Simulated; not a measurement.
## Quasiparticle gap of ZrSeS (1T monolayer (Janus))

Aim: the quasiparticle gap of ZrSeS (1T monolayer (Janus)), starting from PBE.

Main program and level: unnamed code; PBE, then G0W0 on it, plane waves, PAW.

This is a report of a sequence of runs, with most program output left out.

## (1) The starting structure

The cell holds 3 atoms: 1 Zr, 1 S and 1 Se. Cell: a = 3.748 Å, b = 3.748 Å, c = 29.200 Å, α = 90.0°, β = 90.0°, γ = 120.0°. Vacuum lies along c.

The structure was relaxed with PBE. The runs that relaxed it are not among those shown. The Coulomb interaction is cut off across the vacuum.

## (2) Bands along the symmetry lines

Levels along a band path, at the cheap level, show where the edges lie and whether the meshes to come will hold them.

This step: DFT, PBE, plane waves, PAW; PAW set soft_1.

Input file input.yaml:

```yaml
crystal:
  lattice:
    - [3.7477856942, 0.0, 0.0]
    - [-1.8738928471, 3.2456776191, 0.0]
    - [0.0, 0.0, 29.2]
  atoms:
    - { symbol: Zr, position: [0.0, 0.0, 0.504270718] }
    - { symbol: S, position: [0.3333333333, 0.6666666667, 0.551681759] }
    - { symbol: Se, position: [0.6666666667, 0.3333333333, 0.448318241] }
  periodic: [true, true, false]
kpoints:
  mp_grid: { grid: [6, 6, 1] }
  band_path:
    path:
      - [0, 0, 0]
      - [0.5, 0, 0]
      - [0.3333333333333, 0.3333333333333, 0]
      - [0, 0, 0]
    npoints: 10
hamiltonian:
  xc: pbe
  pseudopotentials: { kind: paw, paw: { folder: soft_1 } }
scf:
  occupations: { method: fermi_dirac, width: 0.02 }
  n_extra_bands: 5
output:
  eigenvalues: true
  write_density: true
  write_potential: true
  elf: true
  volumetric_format: npy
```

The run is started by

```bash
$ dft run input.yaml --threads 4 --pin off --max-ram 17510MiB --backend cpu --events-out ev --progress --plain --runs-dir out
```

Elapsed: 5.2 s, on 4 threads of Arm Neoverse V1, shared host; peak memory 0.58 GiB.

Numbers from this step:

```
filled bands                    : 17
gap                             : 0.7507 eV
valence top at                  : Γ
conduction bottom at            : M
least direct gap                : 1.256 eV
cell height                     : 29.20 Å
thickness between outer atoms   : 3.018 Å
ionisation potential (top face) : 5.852 eV
electron affinity (top face)    : 5.101 eV
```

The gap is indirect, with the least direct gap 0.51 eV higher.

Electronic bands along the path, in eV, zero at the top of the highest nominally filled band:

```tsv
point	band 14	band 15	band 16	band 17	band 18	band 19	band 20	band 21
Γ	-2.84	-1.09	0.00	0.00	1.26	1.26	2.07	4.73
halfway	-2.64	-2.37	-0.89	-0.72	1.08	2.38	2.69	4.01
M	-2.67	-2.49	-1.42	-1.01	0.75	2.80	3.08	5.00
halfway	-2.61	-2.32	-1.90	-1.48	1.43	2.71	2.88	4.46
K	-3.27	-2.14	-1.94	-1.87	1.95	2.48	2.77	4.55
halfway	-2.86	-2.27	-1.51	-0.75	1.59	2.01	2.96	4.04
Γ	-2.84	-1.09	0.00	0.00	1.26	1.26	2.07	4.73
```

Electrostatic potential energy in the ca plane at fractional y = 0.000, with atoms of Zr within 0.2 Å of it. With pseudopotentials it is smooth inside the atoms' cores, unlike the true potential.

Values in eV, 6 rows by 16 columns, each cell a mean:
```
  0   0   0   0   0   0  -1  -6 -38 -39  -7  -1   0   0   0   0
  0   0   0   0   0   0  -1  -5 -15 -16  -4  -1   0   0   0   0
  0   0   0   0   0   0  -3  -7  -5  -5  -6  -1   0   0   0   0
  0   0   0   0   0   0  -2  -6  -6  -6  -5  -1   0   0   0   0
  0   0   0   0   0   0  -1  -5 -23 -25  -5  -1   0   0   0   0
  0   0   0   0   0   0  -1  -6 -40 -41  -8  -1   0   0   0   0
```
Columns run along c (16.0 Å, from fractional 0.20 to 0.75 of the cell; values clipped at the 3rd and 97th percentile), rows up along a (3.7 Å). Atoms in or near the plane, at fractional coordinates: Zr at (0.50, 0.00).

Valence density in the ca plane at fractional y = 0.000, with atoms of Zr within 0.2 Å of it. It is the smooth field of the valence electrons, not physical close to the nuclei.

Ten steps, logarithmic in the rise over the least value, from '0' (0.0 e/Å³) to '9' (4.1 e/Å³), each cell a mean:
```
00000000000000000011237999852110000000000000
00000000000000000112335788743210000000000000
00000000000000000123444455443321000000000000
00000000000000001234444333444432000000000000
00000000000000001234544333445432100000000000
00000000000000001234444333444432100000000000
00000000000000001133444444444321000000000000
00000000000000000122334677543221000000000000
00000000000000000012236899852210000000000000
00000000000000000011237999952110000000000000
```
Columns run along c (16.0 Å, from fractional 0.20 to 0.75 of the cell), rows up along a (3.7 Å). Atoms in or near the plane, at fractional coordinates: Zr at (0.50, 0.00).

## (3) G0W0 on the 6×6×1 mesh

G0W0 replaces the xc potential by the self-energy, built once from these orbitals. Only a window of levels is corrected, while the sums run over the empty bands that the input names. This step takes PAW set soft_1 files.

This step: G0W0 on PBE, plane waves, PAW; PAW set soft_1.

input.yaml, the sections that differ from step 2:

```yaml
kpoints:
  mp_grid: { grid: [6, 6, 1] }
scf:
  occupations: { method: fixed }
  convergence: { dr2_threshold: 1.0e-10 }
gw:
  n_empty_bands: 688
  ecut_chi: 90.0
  qp_bands: [v2, c2]
  qp_kpoints: band_edges
  screening: { model: contour_deformation }
# crystal, hamiltonian: as in step 2
# output: removed
```

The job ended after 11 min (4 threads; peak memory 8.4 GiB).

Numbers from this step:

| Quantity | Value |
| --- | --- |
| bands summed | 705 |
| plane waves in the screening matrix | 651 |
| q-points in the mesh | 36 |
| G0W0 gap on the mesh | 1.723 eV |
| k of the valence top | 0, 0, 0 |
| k of the conduction bottom | 0, -0.5, 0 |
| starting gap on the mesh | 0.7507 eV |
| Z at the valence top | 0.6963 |
| Z at the conduction bottom | 0.6941 |
| least direct G0W0 gap on the computed points | 2.337 eV |

The gap on the mesh goes from 0.75 eV to 1.72 eV, a correction of +0.97 eV. Between the two edge states, bare exchange in place of the xc potential would open the gap by 6.51 eV, and correlation takes back 5.54 eV.

Limits: finite bands, cutoff and mesh; coarse mesh for a sheet; no spin-orbit coupling. v1 is the top filled band, c1 the lowest empty one. The levels before and after the correction (eV, zero at the valence-band top of each column):

```tsv
	conduction bottom	valence top
Kohn-Sham	0.75	0.00
G0W0	1.72	0.00
```

```tsv
	level	occupation	energy (eV)
Kohn-Sham	Γ v2-v1	2	0.000
Kohn-Sham	Γ c1-c2	0	1.256
Kohn-Sham	(0 -0.5 0) v2	2	-1.416
Kohn-Sham	(0 -0.5 0) v1	2	-1.011
Kohn-Sham	(0 -0.5 0) c1	0	0.751
Kohn-Sham	(0 -0.5 0) c2	0	2.805
G0W0	Γ v2-v1	2	0.000
G0W0	Γ c1-c2	0	2.337
G0W0	(0 -0.5 0) v2	2	-1.514
G0W0	(0 -0.5 0) v1	2	-1.082
G0W0	(0 -0.5 0) c1	0	1.723
G0W0	(0 -0.5 0) c2	0	3.956
```

The parts of the quasiparticle energy at the two band edges (eV; QP = start + Σx + Σc − Vxc):

```tsv
run	edge	start	Σx	Σc	Vxc	Z	QP
G0W0	valence top	-5.88	-17.57	1.40	-15.70	0.70	-6.35
G0W0	conduction bottom	-5.13	-10.06	-4.13	-14.70	0.69	-4.62
```

## (4) What spin-orbit coupling does to the gap

The many-body steps leave out spin-orbit coupling, so its effect is taken from a two-component run, with twice the bands.

This step: DFT, PBE with spin-orbit coupling, plane waves, PAW; PAW set soft_1.

Input file input.yaml:

```yaml
crystal:
  lattice:
    - [3.7477856942, 0.0, 0.0]
    - [-1.8738928471, 3.2456776191, 0.0]
    - [0.0, 0.0, 29.2]
  atoms:
    - { symbol: Zr, position: [0.0, 0.0, 0.504270718] }
    - { symbol: S, position: [0.3333333333, 0.6666666667, 0.551681759] }
    - { symbol: Se, position: [0.6666666667, 0.3333333333, 0.448318241] }
  periodic: [true, true, false]
kpoints:
  mp_grid: { grid: [9, 9, 1] }
  band_path:
    path:
      - [0, 0, 0]
      - [0.5, 0, 0]
      - [0.3333333333333, 0.3333333333333, 0]
      - [0, 0, 0]
    npoints: 10
hamiltonian:
  xc: pbe
  pseudopotentials: { kind: paw_fr, paw: { folder: soft_1 } }
scf:
  occupations: { method: fermi_dirac, width: 0.02 }
  n_extra_bands: 10
magnetization:
  noncollinear: true
  spin_orbit: true
output:
  eigenvalues: true
  write_density: true
  write_potential: true
  elf: true
  volumetric_format: npy
```

Wall time 42 s (4 threads); peak memory 1.6 GiB.

This step gave:

| Quantity | Value |
| --- | --- |
| filled bands | 34 |
| gap | 0.6490 eV |
| valence top at | Γ |
| conduction bottom at | M |
| least direct gap | 1.153 eV |
| cell height | 29.20 Å |
| thickness between outer atoms | 3.018 Å |
| ionisation potential (top face) | 5.748 eV |
| electron affinity (top face) | 5.099 eV |

The gap stands −0.10 eV against PBE.

With spin-orbit coupling the PBE gap goes from 0.751 eV to 0.649 eV, a change of −0.102 eV, read at the same corners and edge points and on the mesh. Added to the G0W0 gap, 1.723 eV, it gives 1.622 eV.

## (5) Outcome

```
PBE gap                    : 0.75 eV, indirect
G0W0 gap on the mesh       : 1.72 eV, from k = Γ to k = (0.000, -0.500, 0.000)
with the spin-orbit change : 1.62 eV
GW settings                : 6×6×1 mesh, 688 empty bands, screening to 90 eV, PAW set soft_1 files
known limits               : not at the basis limit; coarse mesh for a sheet
```

G0W0 changes the gap by +0.97 eV, from 0.75 eV to 1.72 eV on the mesh: the valence edge shifts by −0.47 eV and the conduction edge by +0.51 eV on the run's own scale; in a sheet such absolute shifts are far from their band limit. Z is 0.70 and 0.69 at the edges. The GW step took 11 min, about 131 times the 5.2 s of the PBE step. Bands and cutoff are finite, so the gap is not at the basis limit. The miss can reach some tenths of an eV and take either sign; the mesh is an error of its own. The mesh in the plane is coarse for a sheet; gap and any exciton binding can still move on denser ones.

[Paths, hosts, dates, memory and timing lines, banners, echoed tables and standing remarks are left out of the program output.]

[Logs are printed without paths, hosts, clocks, repeated set-up lines and the standing remarks that a program may print on its own settings, such as how far it seeks lower states.]

[Runs of the session that timed out or met a known fault of the program may be left out.]

[Cells called generated may have been cut or substituted from an entry of the Crystallography Open Database or the Materials Project.]

[Hosts, paths, dates, database ids (printed as entryN), source tags and the programs' standing remarks are cut or masked in the printed files.]
